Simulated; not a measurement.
Records of electronic-structure calculations.

InAgSeO, from a guessed structure to a relaxed one. It takes space group I2_12_12_1 (No. 24, orthorhombic). Conventional cell: a = 5.395 Å, b = 6.142 Å, c = 10.505 Å, α = 90.00°, β = 90.00°, γ = 90.00°. Nearest to In lie 2 O at 2.10 Å and 2 Se at 2.60 Å. Ag has 2 O at 2.49 Å and 2 Se at 2.70 Å nearest. Nearest to Se lie 2 In at 2.60 Å and 2 Ag at 2.70 Å. O has 2 In at 2.10 Å and 2 Ag at 2.49 Å nearest. Farther neighbours and most contacts between anions are not listed. The calculation used DFT, PBE, plane-wave PAW, files of the set soft_1, scalar-relativistic, no spin, cell and ions relaxed at zero pressure; PAW set soft_1 (and 1 further level or step), with cutoff 420 eV, 7×7×7 k-mesh, Fermi-Dirac occupations, smearing width 0.05 eV, PAW set soft 1 in one of its runs. The space group, relaxed is I2_12_12_1 and the conventional cell is a = 5.395, b = 6.142, c = 10.505 Å; α = 90.0°, β = 90.0°, γ = 90.0°. The volume per atom is 21.75 Å³ (guess 23.27). It took 2 runs, 5.2 min in all on 4 threads of Arm Neoverse V1, shared host (the runs of this entry). InAgSeO relaxes to I2_12_12_1 with a = 5.395, b = 6.142 and c = 10.505 Å. The guessed volume was 7 % too large. Bands cross the Fermi level, so it is a metal or semimetal at this level. The runs have no spin, and magnetism wasn't tested.

[Hosts, paths, dates, database ids (printed as entryN), source tags and the programs' standing remarks are cut or masked in the printed files.]
